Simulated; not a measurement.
# Ionisation potential and electron affinity of WSSe/WSSe (bilayer of trigonal-prismatic sheets), part 2 of 2

How far do hybrids and GW move each band edge of WSSe/WSSe (bilayer of trigonal-prismatic sheets) on an absolute scale?

Density functionals and G0W0, plane waves, PAW, Coulomb interaction cut off across the vacuum. Known limits of the many-body steps: not at the basis limit; coarse mesh for a sheet; no spin-orbit coupling.

So far. Step 2 (PBE, 9×9×1 mesh): The gap is indirect, with the least direct gap 0.69 eV higher.

**3. HSE06, 6×6×1 mesh**

HSE06 mixes in a quarter of exact exchange at short range. Exchange couples all pairs of k points, which makes a full band path dear, so levels are read on the mesh and at chosen points.

This step: DFT, HSE06, plane waves, PAW; PAW set soft_1.

The input, input.yaml:

```yaml
crystal:
  lattice:
    - [3.2206075182, 0.0, 0.0]
    - [-1.6103037591, 2.7891279264, 0.0]
    - [0.0, 0.0, 42.0]
  atoms:
    - { symbol: W, position: [0.3333333333, 0.6666666667, 0.4291374954] }
    - { symbol: S, position: [0.6666666667, 0.3333333333, 0.4657719506] }
    - { symbol: Se, position: [0.6666666667, 0.3333333333, 0.3882239616] }
    - { symbol: W, position: [0.6666666667, 0.3333333333, 0.5708793871] }
    - { symbol: S, position: [0.0, 0.0, 0.5342191129] }
    - { symbol: Se, position: [0.0, 0.0, 0.6117760384] }
  periodic: [true, true, false]
kpoints:
  mp_grid: { grid: [6, 6, 1] }
  band_path:
    path:
      - [0.0, 0.0, 0.0]
      - [0.5, 0.0, 0.0]
      - [0.3333333333, 0.3333333333, 0.0]
      - [0.1666666667, 0.1666666667, 0.0]
    npoints: 1
hamiltonian:
  xc: hse06
  pseudopotentials: { kind: paw, paw: { folder: soft_1 } }
scf:
  occupations: { method: fixed }
  n_extra_bands: 6
output:
  eigenvalues: true
```

Launch:

```bash
dft run input.yaml --threads 4 --pin off --max-ram 17510MiB --backend cpu --events-out ev --progress --plain --runs-dir out
```

Numbers of over 12 decimals in the logs are rounded to 6 here.

What it wrote:

```text
[...]
davidson cushion auto → on  (no smearing: the cushion is to keep the highest requested band from converging to the state above it; pin scf.eigensolver.cushion to override)
Crystal: 6 atoms, lattice volume = 377.273 Å³
Basis set: ecut = 420 eV, 7485 PW (Γ)
Bands: 42, of which v1, the nominal top of the filled ones, is band 36 counted from 1 (35 counted from 0)
Symmetry: 6 space group operations
[...]
k-points: 7 of 36 (time reversal used)
[...]
iter 1 solved again at ethr=3.83e-3 eV; its pass at ethr=1.00e-1 eV (dr2=2.75e0 eV) is discarded
[...]
SCF iter  10: F=-33518.151868 eV  HF=-33518.151940 eV  |F-HF|=7.26e-5  |Δ(HF+E_count)|=   2.23e-5  Δρ=7.16e-5  dr2=7.34e-5  ethr=4.01e-7  ⟨swp⟩=3.0  Hψ=707  notcnv=0
SCF 1 stopped early in 10 iterations: F = -33518.151868 eV  dr2 = 7.34e-5
[...]
NSCF: frozen V_eff on 4 k-points
hybrid SCF converged: 2 outer / 15 inner (+10 warm-up), last move |dexx| = 3.08e-6 eV, tail = 1.19e-7 eV
Stability not checked: this state was not tested for a lower state beside it, because the functional holds exact exchange (a hybrid, or Hartree-Fock), whose exchange loop this test does not read (fock_operator; see scf.lower_state_search)
Free energy (F): -33524.031479 eV
Frozen-core exchange: fock
[...]
Internal energy: -33524.031479 eV  (E = F + TS)
E sigma→0 (E₀):  -33524.031479 eV
Fermi energy:    -4.779225 eV
[...]
--- Band table (eV; the first three rows and the last of 7) ---
  k-point 0: bands = [... 32 lower, -6.7664, -6.7664, -5.9439, -4.7792, -1.8550, -1.8550, -1.6889, -1.6889, ... 2 higher]
  k-point 1: bands = [... 32 lower, -7.2038, -7.0071, -6.0918, -5.6006, -2.7011, -2.4761, -2.1187, -1.9525, ... 2 higher]
  k-point 2: bands = [... 32 lower, -6.9672, -6.8645, -6.8620, -6.6632, -2.6409, -2.3655, -2.3648, -2.2268, ... 2 higher]
  k-point 6: bands = [... 32 lower, -8.2759, -8.1131, -5.4666, -5.3697, -3.1595, -3.0754, -1.7354, -1.6564, ... 2 higher]
  the weakly bound empty levels are not read free of the cell's end (exact_exchange)
```

Elapsed: 2.3 min, on 4 threads of Arm Neoverse V1, shared host; peak memory 5.9 GiB.

This step gave:

```yaml
gap: 1.560 eV
valence_top_at: Γ
conduction_bottom_at: k = (0.167, 0.167, 0.000)
least_direct_gap: 2.210 eV
cell_height: 42 Å
thickness_between_outer_atoms: 9.389 Å
ionisation_potential_top_face: 4.734 eV
electron_affinity_top_face: 3.174 eV
exact_exchange_fraction: 0.25
```

The gap stands +0.54 eV against PBE.

**4. G0W0@PBE, 260 bands, 6×6×1 mesh**

Now the one-shot GW correction: screening in the RPA, then the self-energy of the levels asked for. This step takes PAW set soft_1 files.

This step: G0W0 on PBE, plane waves, PAW; PAW set soft_1.

input.yaml: that of step 3 with these lines changed.

```diff
@@ -15,11 +15,4 @@
   mp_grid: { grid: [6, 6, 1] }
-  band_path:
-    path:
-      - [0.0, 0.0, 0.0]
-      - [0.5, 0.0, 0.0]
-      - [0.3333333333, 0.3333333333, 0.0]
-      - [0.1666666667, 0.1666666667, 0.0]
-    npoints: 1
 hamiltonian:
-  xc: hse06
+  xc: pbe
   pseudopotentials: { kind: paw, paw: { folder: soft_1 } }
@@ -27,4 +20,7 @@
   occupations: { method: fixed }
-  n_extra_bands: 6
-output:
-  eigenvalues: true
+gw:
+  n_empty_bands: 224
+  ecut_chi: 41
+  qp_bands: [v2, c2]
+  qp_kpoints: band_edges
+  screening: { model: contour_deformation }
```

What it wrote:

```text
[...]
Crystal: 6 atoms, lattice volume = 377.273 Å³
Basis set: ecut = 420 eV, 7485 PW (Γ)
Bands: 44, of which v1, the nominal top of the filled ones, is band 36 counted from 1 (35 counted from 0)
Symmetry: 6 space group operations
[...]
k-points: 7 of 36 (time reversal used)
[...]
1    38     -2.7055   -13.2466    -3.3730   -17.3871  0.7539    -1.9207    -1.9379  root
[...]
6    35     -5.0767   -18.6268     0.9097   -17.9090  0.7487    -4.8854    -4.8848  root
     6    36     -4.9797   -18.6628     0.9100   -17.9510  0.7488    -4.7821    -4.7815  root
     6    37     -3.2627   -15.6392    -3.3107   -19.7970  0.7472    -2.3959    -2.4155  root
     6    38     -3.1771   -15.6251    -3.3050   -19.7790  0.7473    -2.3083    -2.3282  root
[key lines of the parts left out:]
SCF converged after 14 iterations
Free energy (F): -33518.154029 eV
Fermi energy:    -4.398304 eV
```

Elapsed: 1.9 min, on 4 threads; peak memory 2.6 GiB; 7.4 min of CPU time.

Numbers from this step:

* bands summed: 260
* plane waves in the screening matrix: 229
* G0W0 gap on the mesh: 1.435 eV
* k of the valence top: 0, 0, 0
* k of the conduction bottom: 0.1667, 0.1667, 0
* starting gap on the mesh: 1.026 eV
* least direct G0W0 gap on the computed points: 2.366 eV

The gap on the mesh goes from 1.03 eV to 1.44 eV, a correction of +0.41 eV. Between the two edge states, bare exchange in place of the xc potential would open the gap by 4.68 eV, and correlation takes back 4.27 eV.

**5. G0W0@PBE, 592 bands, 6×6×1 mesh**

Another rung: the empty bands reach about as high as the screening cutoff, so the two stay in balance.

input.yaml: that of step 4 with these lines changed.

```diff
@@ -20,5 +20,6 @@
   occupations: { method: fixed }
+  convergence: { dr2_threshold: 1.0e-10 }
 gw:
-  n_empty_bands: 224
-  ecut_chi: 41
+  n_empty_bands: 556
+  ecut_chi: 75.0
   qp_bands: [v2, c2]
```

What it wrote:

```text
[...]
Crystal: 6 atoms, lattice volume = 377.273 Å³
Basis set: ecut = 420 eV, 7485 PW (Γ)
Bands: 44, of which v1, the nominal top of the filled ones, is band 36 counted from 1 (35 counted from 0)
Symmetry: 6 space group operations
[...]
k-points: 7 of 36 (time reversal used)
[...]
1    38     -2.7054   -13.2466    -3.6669   -17.3871  0.7477    -2.2259    -2.2317  root
[...]
6    35     -5.0767   -18.6268     0.6012   -17.9090  0.7423    -5.1935    -5.1933  root
     6    36     -4.9797   -18.6628     0.5994   -17.9510  0.7423    -5.0922    -5.0920  root
     6    37     -3.2626   -15.6392    -3.6472   -19.7970  0.7395    -2.7461    -2.7521  root
     6    38     -3.1771   -15.6251    -3.6429   -19.7790  0.7396    -2.6602    -2.6662  root
[key lines of the parts left out:]
SCF converged after 16 iterations
Free energy (F): -33518.154029 eV
Fermi energy:    -4.398274 eV
```

Wall time 11 min (4 threads); peak memory 7 GiB; 43 min of CPU time.

This step gave:

| Property | Result |
| --- | --- |
| bands summed | 592 |
| plane waves in the screening matrix | 539 |
| G0W0 gap on the mesh | 1.498 eV |
| k of the valence top | 0, 0, 0 |
| k of the conduction bottom | 0.1667, 0.1667, 0 |
| starting gap on the mesh | 1.026 eV |
| least direct G0W0 gap on the computed points | 2.340 eV |

Against the run with 6×6×1 mesh, 224 empty bands, screening to 41 eV, PAW set soft_1 files, the gap moves by +0.06 eV.

**6. Edges on one scale**

Energies in eV below the vacuum level of the top face. Times are wall times on 4 threads of Arm Neoverse V1, shared host, good to a factor of about two.

```
              level   mesh  ionisation potential  electron affinity  difference     time
                PBE  9×9×1                  4.35               3.33        1.02     15 s
              HSE06  6×6×1                  4.73               3.17        1.56  2.3 min
G0W0@PBE, 260 bands  6×6×1                  4.08               2.65        1.44  1.9 min
G0W0@PBE, 592 bands  6×6×1                  4.42               2.93        1.50   11 min
```

**7. Summary of results**

- PBE: IP 4.35 eV, EA 3.33 eV
- HSE06: IP 4.73 eV, EA 3.17 eV
- G0W0@PBE, 592 bands (short of the band limit): IP 4.42 eV, EA 2.93 eV
- estimated G0W0 limit: IP 4.69 eV, EA 3.14 eV
- known limits: not at the basis limit; coarse mesh for a sheet; no spin-orbit coupling

What this shows: From 260 to 592 bands the ionisation potential grows by +0.34 eV while the gap changes by +0.06 eV. A line in one over the bands estimates limits of 4.69 eV and 3.14 eV. Against PBE, G0W0 at that limit moves the valence edge by −0.34 eV and the conduction edge by +0.18 eV. The sheet has a dipole: the vacuum levels of its two faces differ (by 0.09 eV in one of the runs), so the bottom face's values shift. Absolute G0W0 levels, the valence edge above all, usually converge more slowly with bands than the gap, and all values hold for this one mesh. The mesh in the plane is coarse for a sheet; gap and any exciton binding can still move on denser ones. The many-body steps are scalar-relativistic: spin-orbit coupling is not in them.

[Paths, hosts, dates, memory and timing lines, banners, echoed tables and standing remarks are left out of the program output.]

[Logs are printed without paths, hosts, clocks, repeated set-up lines and the standing remarks that a program may print on its own settings, such as how far it seeks lower states.]

[Runs of the session that timed out or met a known fault of the program may be left out.]

[Cells called generated may have been cut or substituted from an entry of the Crystallography Open Database or the Materials Project.]

[Hosts, paths, dates, database ids (printed as entryN), source tags and the programs' standing remarks are cut or masked in the printed files.]
